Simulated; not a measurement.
**GaGeHPb (built on the sites of a database entry of CaGaGeH): from the cell to its phonons**

Wanted: phonon frequencies of GaGeHPb (built on the sites of a database entry of CaGaGeH) and what follows from them.

Calculated with an electronic-structure code; DFT PBEsol, scalar-relativistic, plane waves, PAW.

The structure was built from a prototype and need not be the compound's stable phase.

## (1) Starting point

Symmetry: P3m1, No. 156, trigonal system. Conventional cell: a = 3.832 Å, b = 3.832 Å, c = 4.430 Å, α = 90.00°, β = 90.00°, γ = 120.00°. Nearest to Pb lie 3 H at 2.23 Å. Ga has 1 H at 1.61 Å and 3 Ge at 2.30 Å nearest. Nearest to Ge lie 3 Ga at 2.30 Å. Nearest to H lie 1 Ga at 1.61 Å and 3 Pb at 2.23 Å. Farther neighbours are not listed.

## (2) Coarse relaxation

A rough relaxation comes first, because large forces or stress need no tight tolerances yet.

Contents of input.yaml:

```yaml
crystal:
  lattice:
    - [3.8317, 0.0, 0.0]
    - [-1.91585, 3.31835, 0.0]
    - [0.0, 0.0, 4.43042]
  atoms:
    - { symbol: Pb, position: [0.3333333333, 0.6666666667, 0.0] }
    - { symbol: Ga, position: [0.0, 0.0, 0.5652] }
    - { symbol: Ge, position: [0.6666666667, 0.3333333333, 0.4243] }
    - { symbol: H, position: [0.0, 0.0, 0.9293] }
kpoints:
  mp_grid: { grid: [6, 6, 4] }
hamiltonian:
  xc: pbesol
scf:
  occupations: { method: gaussian, width: 0.1 }
output:
  forces: true
  stress: true
  eigenvalues: true
relax:
  adjacent_minimum: "off"
  f_tol: 0.05
  max_steps: 80
  cell: { stress_tol: 0.5 }
```

The run is started by

```bash
dft run input.yaml --threads 8 --pin off --max-ram 14336MiB --backend cpu --events-out ev --progress --plain --runs-dir out
```

Numbers of over 12 decimals in the logs are rounded to 6 here.

Log:

```text
The last accepted step is kept in <dir> (removed where the run ends without a failure and the disk answers)
Engine: dft, x86_64-unknown-linux-gnu
Pseudopotentials: kind: paw
Pseudopotential: Pb, paw, valence charge 14, recommended cutoff 420 eV (normal), Pb.paw
Pseudopotential: Ga, paw, valence charge 13, recommended cutoff 420 eV (normal), Ga.paw
[...]
F+E_penalty+E_count = -19766.59028123 eV   max|allowed force component| = 6.145e-3 eV/Å   (the final SCF, on the basis selected at the relaxed cell)
  cell:  # Å, volume = 72.7140 Å³
    - [4.203286, 0, 0]
    - [-2.101643, 3.640153, 0]
    - [0, 0, 4.752358]
  atoms:
    - { symbol: Pb, position: [0.333333, 0.666667, 0.010208] }
    - { symbol: Ga, position: [0, 0, 0.560173] }
    - { symbol: Ge, position: [0.666667, 0.333333, 0.422920] }
    - { symbol: H, position: [0, 0, 0.925500] }
[key lines of the parts left out:]
SCF converged after 7 iterations
Free energy (F): -19766.590281 eV
Fermi energy:    9.660374 eV
P = ⅓ Tr σ = 0.3893 GPa (3.893 kbar)
```

It took 4.4 s on 8 threads of AMD EPYC 7R13 (Zen 3), shared host; peak memory 0.57 GiB.

The steps of the relaxation:

| step | energy less that of the first step (eV) | largest force component (eV/Å) | pressure (GPa) | volume (Å³) |
| --- | --- | --- | --- | --- |
| 1 | 0.0000 | 0.6997 | 30.66 | 56.33 |
| 2 | -0.9994 | 0.3336 | 11.27 | 64.33 |
| 3 | -1.2458 | 0.1496 | 3.03 | 69.84 |
| 4 | -1.2711 | 0.0954 | 0.49 | 72.22 |
| 5 | -1.2729 | 0.0843 | -0.01 | 72.75 |
| 6 | -1.2735 | 0.0072 | 0.00 | 72.71 |
| 7* | -1.2905 | 0.0061 | 0.39 | 72.71 |

Relaxation steps marked * repeat the geometry before them on a plane-wave basis chosen anew for their cell, so energy and pressure can jump there.

The run keeps the 6 symmetry operations that it works with, so distortions that break them were not tested.

| conventional cell, symmetrised | before | after | change |
| --- | --- | --- | --- |
| a (Å) | 3.832 | 4.203 | +9.7 % |
| b (Å) | 3.832 | 4.203 | +9.7 % |
| c (Å) | 4.430 | 4.752 | +7.3 % |
| volume (Å³/atom) | 14.08 | 18.18 | +29.1 % |

The atoms that moved most (Å, as changes of fractional coordinates times the final cell):

| atom | dx | dy | dz | length |
| --- | --- | --- | --- | --- |
| Pb1 | 0.000 | 0.000 | 0.049 | 0.049 |
| Ga2 | 0.000 | 0.000 | -0.024 | 0.024 |
| H4 | 0.000 | 0.000 | -0.018 | 0.018 |
| Ge3 | 0.000 | 0.000 | -0.007 | 0.007 |

The relaxed structure:

```xyz
4
Lattice="4.2033 0.0000 0.0000 -2.1016 3.6402 0.0000 0.0000 0.0000 4.7524" Properties=species:S:1:pos:R:3 pbc="T T T"
Pb    0.0000    2.4268    0.0485
Ga    0.0000    0.0000    2.6621
Ge    2.1016    1.2134    2.0099
H     0.0000    0.0000    4.3983
```

Numbers from this step:

```
pressure          : 0.3893 GPa
volume per atom   : 18.18 Å³
gap on the k-mesh : 0 eV
```

In this step the volume went from 14.08 to 18.18 Å³/atom.

## (3) Bringing the structure to rest

The cell and atoms are relaxed, since residual forces and stress would shift the frequencies.

Contents of input.yaml:

```yaml
crystal:
  lattice:
    - [4.2032862888, 0.0, 0.0]
    - [-2.1016431444, 3.6401527055, 0.0]
    - [0.0, 0.0, 4.7523582382]
  atoms:
    - { symbol: Pb, position: [0.3333333333, 0.6666666667, 0.0102075642] }
    - { symbol: Ga, position: [0.0, 0.0, 0.5601732952] }
    - { symbol: Ge, position: [0.6666666667, 0.3333333333, 0.4229195822] }
    - { symbol: H, position: [0.0, 0.0, 0.9254995584] }
kpoints:
  mp_grid: { grid: [12, 12, 10] }
hamiltonian:
  xc: pbesol
scf:
  occupations: { method: gaussian, width: 0.1 }
output:
  forces: true
  stress: true
  eigenvalues: true
  write_density: true
  write_potential: true
  elf: true
  volumetric_format: npy
relax:
  adjacent_minimum: "off"
  f_tol: 0.005
  max_steps: 80
  cell: { stress_tol: 0.05 }
```

Log:

```text
[...]
Crystal: 4 atoms, lattice volume = 72.714 Å³
Basis set: ecut = 420 eV, 1413 PW (Γ), exchange–correlation on 60×60×64 points (8 copies of the dense FFT grid, shifted against one another)
Bands: 26, of which v1, the nominal top of the filled ones, is band 21 counted from 1 (20 counted from 0)
Symmetry: 6 space group operations
[...]
k-points: 162 of 1440 (time reversal used)
[...]
SCF iter   1: F=—  HF=-19766.577555 eV  |F-HF|=—  |Δ(HF+E_count)|=         —  Δρ=3.25e-3  dr2=8.57e-3  ethr=1.77e-3  ⟨swp⟩=6.1  Hψ=18525  notcnv=0
[...]
SCF iter   9: F=-19766.572463 eV  HF=-19766.572463 eV  |F-HF|=3.63e-9  |Δ(HF+E_count)|=   2.17e-8  Δρ=1.97e-6  dr2=7.77e-9  ethr=2.38e-10  ⟨swp⟩=11.0  Hψ=27180  notcnv=0
SCF 1 converged in 9 iterations: F = -19766.572463 eV  dr2 = 7.77e-9
[...]
relax step   1: F+E_penalty+E_count = -19766.57246344 eV  Δ(F+E_penalty+E_count) = +0.000e0 eV  max|allowed force component| = 9.650e-2 eV/Å  Δτ_max = 0.0000 Å  P = +0.366 GPa  Ω = 72.714 Å³  (9 SCF iters, dr2 threshold 1.00e-7 eV, accepted)
Crystal: 4 atoms, lattice volume = 73.519 Å³
Basis set: ecut = 420 eV, 1415 PW (Γ), exchange–correlation on 60×60×64 points (8 copies of the dense FFT grid, shifted against one another)
[...]
SCF iter   5: F=-19766.574040 eV  HF=-19766.574040 eV  |F-HF|=2.74e-7  |Δ(HF+E_count)|=   8.63e-7  Δρ=1.74e-5  dr2=2.48e-7  ethr=9.52e-10  ⟨swp⟩=7.7  Hψ=29057  notcnv=0
SCF 2 converged in 5 iterations: F = -19766.574040 eV  dr2 = 2.48e-7
relax step   2: F+E_penalty+E_count = -19766.57404003 eV  Δ(F+E_penalty+E_count) = -1.577e-3 eV  max|allowed force component| = 6.281e-2 eV/Å  Δτ_max = 0.0212 Å  P = -0.168 GPa  Ω = 73.519 Å³  energy of the carried Pulay correction = -2.536e-4 eV  (5 SCF iters, dr2 threshold 4.00e-7 eV, accepted)
Crystal: 4 atoms, lattice volume = 73.384 Å³
[...]
SCF iter   5: F=-19766.575067 eV  HF=-19766.575067 eV  |F-HF|=2.49e-8  |Δ(HF+E_count)|=   2.43e-7  Δρ=8.22e-6  dr2=4.17e-8  ethr=5.87e-10  ⟨swp⟩=9.5  Hψ=31569  notcnv=0
SCF 3 converged in 5 iterations: F = -19766.575067 eV  dr2 = 4.17e-8
  Residual-converged pass: ⟨swp⟩=1.0  Hψ=4863  notcnv=0  max |occ|·‖R‖ = 7.1e-9 eV (tolerance 1.0e-8 eV)  dr2=4.17e-8  dr2_onsite=2.10e-8  max |Δocc| = 4.2e-11
relax step   3: F+E_penalty+E_count = -19766.57506742 eV  Δ(F+E_penalty+E_count) = -1.027e-3 eV  max|allowed force component| = 2.396e-2 eV/Å  Δτ_max = 0.0153 Å  P = -0.066 GPa  Ω = 73.384 Å³  energy of the carried Pulay correction = -2.111e-4 eV  (5 SCF iters, dr2 threshold 2.47e-7 eV, accepted)
[...]
relax step   4: F+E_penalty+E_count = -19766.57525075 eV  Δ(F+E_penalty+E_count) = -1.833e-4 eV  max|allowed force component| = 1.980e-2 eV/Å  Δτ_max = 0.0060 Å  P = +0.004 GPa  Ω = 73.315 Å³  energy of the carried Pulay correction = -1.895e-4 eV  (5 SCF iters, dr2 threshold 3.59e-8 eV, accepted)
[...]
relax step   5: F+E_penalty+E_count = -19766.57527635 eV  Δ(F+E_penalty+E_count) = -2.561e-5 eV  max|allowed force component| = 9.352e-3 eV/Å  Δτ_max = 0.0015 Å  P = -0.004 GPa  Ω = 73.336 Å³  energy of the carried Pulay correction = -1.960e-4 eV  (4 SCF iters, dr2 threshold 2.45e-8 eV, accepted)
[...]
relax step   6: F+E_penalty+E_count = -19766.57528251 eV  Δ(F+E_penalty+E_count) = -6.163e-6 eV  max|allowed force component| = 3.934e-4 eV/Å  Δτ_max = 0.0019 Å  P = -0.000 GPa  Ω = 73.348 Å³  energy of the carried Pulay correction = -1.998e-4 eV  (5 SCF iters, dr2 threshold 5.47e-9 eV, accepted)
Basis set: ecut = 420 eV, 1415 PW (Γ), exchange–correlation on 60×60×72 points (8 copies of the dense FFT grid, shifted against one another)
[...]
SCF iter   6: F=-19766.575498 eV  HF=-19766.575498 eV  |F-HF|=0.00e0  |Δ(HF+E_count)|=  1.46e-11  Δρ=1.09e-7  dr2=1.04e-11  ethr=1.00e-12  ⟨swp⟩=5.9  Hψ=18741  notcnv=0
SCF 7 converged in 6 iterations: F = -19766.575498 eV  dr2 = 1.04e-11
relax step   7: F+E_penalty+E_count = -19766.57549770 eV  Δ(F+E_penalty+E_count) = -2.152e-4 eV  max|allowed force component| = 6.118e-4 eV/Å  Δτ_max = 0.0000 Å  P = +0.000 GPa  Ω = 73.348 Å³  stress off target by 7.53e-3 GPa  SCF on the basis re-selected at this cell (its energy is not comparable with the rows above)  (6 SCF iters)
[...]
SCF converged after 6 iterations
Free energy (F): -19766.575498 eV
[...]
Internal energy: -19766.574345 eV  (E = F + TS)
E sigma→0 (E₀):  -19766.574921 eV
Entropy (-TS):   -0.001152 eV (-0.288 meV/atom)
Fermi energy:    9.612870 eV
[...]
--- Forces (eV/Å), atoms counted from 1 ---
  atom   1  Pb    -0.00000000    -0.00000000    -0.00037532
  atom   2  Ga    -0.00000000    -0.00000000    -0.00021201
  atom   3  Ge     0.00000000     0.00000000    -0.00002382
  atom   4  H     -0.00000000    -0.00000000     0.00061207
  max |Σ_I F_I| component: 9.21e-7 eV/Å
--- Stress (GPa, compression-positive) ---
       -0.003106       0.000000      -0.000000
        0.000000      -0.003106       0.000000
        0.000000       0.000000       0.007535
  P = ⅓ Tr σ = 0.0004 GPa (0.004 kbar)
--- Band table (eV; the first three rows and the last of 162) ---
  k-point 0: bands = [... 17 lower, 4.7954, 8.9282, 9.4266, 9.4266, 10.6452, 10.6452, 10.6626, 14.9658, ... 1 higher]
  k-point 1: bands = [... 17 lower, 5.2474, 8.9980, 9.4327, 9.4327, 10.6699, 10.7226, 10.7226, 14.6881, ... 1 higher]
  k-point 2: bands = [... 17 lower, 6.0748, 9.2081, 9.4506, 9.4506, 10.6814, 10.9489, 10.9489, 14.1006, ... 1 higher]
  k-point 161: bands = [... 17 lower, 2.5707, 4.3428, 5.2300, 6.3301, 13.8041, 14.0378, 14.6666, 14.9785, ... 1 higher]
--- Relaxed structure (6 steps of the walk, 6 accepted, 1 SCFs on fresh bases) ---
[...]
cell:  # Å, volume = 73.3476 Å³
    - [4.196349, 0, 0]
    - [-2.098174, 3.634144, 1.401197328465035e-18]
    - [0, 1.8293165715910874e-18, 4.809633]
  atoms:
    - { symbol: Pb, position: [0.333333, 0.666667, 0.012136] }
    - { symbol: Ga, position: [0, 1.8329671982422034e-19, 0.563967] }
    - { symbol: Ge, position: [0.666667, 0.333333, 0.419064] }
    - { symbol: H, position: [0, 0, 0.923633] }
```

Wall time 22 s (8 threads); peak memory 0.74 GiB.

Relaxation path:

| step | energy less that of the first step (eV) | largest force component (eV/Å) | pressure (GPa) | volume (Å³) |
| --- | --- | --- | --- | --- |
| 1 | 0.0000 | 0.0965 | 0.37 | 72.71 |
| 2 | -0.0016 | 0.0628 | -0.17 | 73.52 |
| 3 | -0.0026 | 0.0240 | -0.07 | 73.38 |
| 4 | -0.0028 | 0.0198 | 0.00 | 73.31 |
| 5 | -0.0028 | 0.0094 | 0.00 | 73.34 |
| 6 | -0.0028 | 0.0004 | 0.00 | 73.35 |
| 7* | -0.0030 | 0.0006 | 0.00 | 73.35 |

Relaxation steps marked * repeat the geometry before them on a plane-wave basis chosen anew for their cell, so energy and pressure can jump there.

Forces are held to the 6 operations that the run works with; a distortion that breaks them can't arise in this run.

| conventional cell, symmetrised | before | after | change |
| --- | --- | --- | --- |
| a (Å) | 4.203 | 4.196 | -0.2 % |
| b (Å) | 4.203 | 4.196 | -0.2 % |
| c (Å) | 4.752 | 4.810 | +1.2 % |
| volume (Å³/atom) | 18.18 | 18.34 | +0.9 % |

The atoms that moved most (Å, as changes of fractional coordinates times the final cell):

| atom | dx | dy | dz | length |
| --- | --- | --- | --- | --- |
| Ge3 | 0.000 | 0.000 | -0.019 | 0.019 |
| Ga2 | 0.000 | 0.000 | 0.018 | 0.018 |
| Pb1 | 0.000 | 0.000 | 0.009 | 0.009 |
| H4 | 0.000 | 0.000 | -0.009 | 0.009 |

This step gave:

| Item | Value |
| --- | --- |
| pressure | 4.41e-4 GPa |
| volume per atom | 18.34 Å³ |

ELF in the ac plane at fractional y = 0.000, with atoms of Ga and H within 0.2 Å of it. It is the smooth field of the valence electrons, not physical close to the nuclei.

Ten even steps from '_' (0.49 × 1e-1) to '@' (9.97 × 1e-1), each cell a mean:
```
@@@@##::..::::::::....--%%@@
@@@@##--....::::::....==%%@@
%%%%++::..............--##%%
------::..............::----
....::::::..........::::::..
____..::----::::::--::::..__
..__..::====----====--::____
____..::==++======++==::..__
__..::--++++======++==--::..
::::::--==============--::::
::::::------====------::::::
........::::------::........
________..::::::::....______
....____....::::::....____..
##++::....::::::::......--**
@@@@==....::::::::::..::##@@
```
Columns run along a (4.2 Å), rows up along c (4.8 Å). Atoms in or near the plane, at fractional coordinates: Ga at (0.00, 0.56), H at (0.00, 0.92).

Valence density in the ac plane at fractional y = 0.000, with atoms of Ga and H within 0.2 Å of it. It is the smooth field of the valence electrons, not physical close to the nuclei.

Ten steps, logarithmic in the rise over the least value, from '0' (0 e/Å³) to '9' (41 e/Å³), each cell a mean:
```
22000000000012
22000000000012
11000000000011
11000000000011
32100000000012
76210000000136
97310000000158
86210000000147
53110000000124
11000000000011
00000000000000
00000000000000
00000000000000
00000000000000
00000000000000
11000000000001
```
Columns run along a (4.2 Å), rows up along c (4.8 Å). Atoms in or near the plane, at fractional coordinates: Ga at (0.00, 0.56), H at (0.00, 0.92).

Electrostatic potential energy in the ac plane at fractional y = 0.000, with atoms of Ga and H within 0.2 Å of it. With pseudopotentials it is smooth inside the atoms' cores, unlike the true potential.

Ten even steps from '0' (-14 eV) to '9' (12 eV), each cell a mean:
```
03898877789971
03899888889972
57899999999986
45789999999865
01479999998720
00158999998400
00048999997300
00158988997400
00368888888610
34789888899864
78899988899988
99999988999999
99999988899999
99999888889999
99998877789999
47998877789986
```
Columns run along a (4.2 Å; values clipped at the 3rd and 97th percentile), rows up along c (4.8 Å). Atoms in or near the plane, at fractional coordinates: Ga at (0.00, 0.56), H at (0.00, 0.92).

In this step the volume went from 18.18 to 18.34 Å³/atom.

## (4) Tight relaxation

Phonons need a cell at rest on their own settings, so the relaxation is repeated with tight tolerances on forces and stress on the k mesh and occupations of the first response run.

Contents of input.yaml:

```yaml
crystal:
  lattice:
    - [4.1963485751, 0.0, 0.0]
    - [-2.0981742876, 3.6341444692, 0.0]
    - [0.0, 0.0, 4.8096332765]
  atoms:
    - { symbol: Pb, position: [0.3333333333, 0.6666666667, 0.0121363888] }
    - { symbol: Ga, position: [0.0, 0.0, 0.5639671102] }
    - { symbol: Ge, position: [0.6666666667, 0.3333333333, 0.4190639603] }
    - { symbol: H, position: [0.0, 0.0, 0.9236325406] }
kpoints:
  mp_grid: { grid: [12, 12, 10] }
hamiltonian:
  xc: pbesol
scf:
  occupations: { method: methfessel_paxton, width: 0.2 }
output:
  forces: true
  stress: true
  eigenvalues: true
relax:
  adjacent_minimum: "off"
  f_tol: 0.001
  max_steps: 60
  cell: { stress_tol: 0.01 }
```

Log:

```text
[...]
Crystal: 4 atoms, lattice volume = 73.348 Å³
Basis set: ecut = 420 eV, 1415 PW (Γ), exchange–correlation on 60×60×72 points (8 copies of the dense FFT grid, shifted against one another)
Bands: 26, of which v1, the nominal top of the filled ones, is band 21 counted from 1 (20 counted from 0)
Symmetry: 6 space group operations
[...]
k-points: 162 of 1440 (time reversal used)
[...]
--- Relaxed structure (2 steps of the walk, 2 accepted, 1 SCFs on fresh bases) ---
[...]
cell:  # Å, volume = 73.3193 Å³
    - [4.196904, 2.8871157726965438e-11, 0]
    - [-2.098452, 3.634625, 0]
    - [0, 0, 4.806509]
  atoms:
    - { symbol: Pb, position: [0.333333, 0.666667, 0.011971] }
    - { symbol: Ga, position: [0, 0, 0.563887] }
    - { symbol: Ge, position: [0.666667, 0.333333, 0.419166] }
    - { symbol: H, position: [0, 0, 0.923776] }
[key lines of the parts left out:]
SCF converged after 7 iterations
Free energy (F): -19766.573225 eV
Fermi energy:    9.614955 eV
P = ⅓ Tr σ = 0.0052 GPa (0.052 kbar)
```

Elapsed: 9.8 s, on 8 threads; peak memory 0.72 GiB.

Little changed from the start: no atom moved by 0.005 Å and no cell edge by 0.1 %.

Numbers from this step:

```yaml
pressure: 0.005218 GPa
volume_per_atom: 18.33 Å³
```

The largest force component left is 1.00 meV/Å and the pressure is 0.005 GPa, within the tolerances set. The cell now holds 18.33 Å³/atom.

(Part 1 of 3 ends here.)

[Logs are printed without paths, hosts, clocks, repeated set-up lines and the standing remarks that a program may print on its own settings, such as how far it seeks lower states.]

[Hosts, paths, dates, database ids (printed as entryN), source tags and the programs' standing remarks are cut or masked in the printed files.]
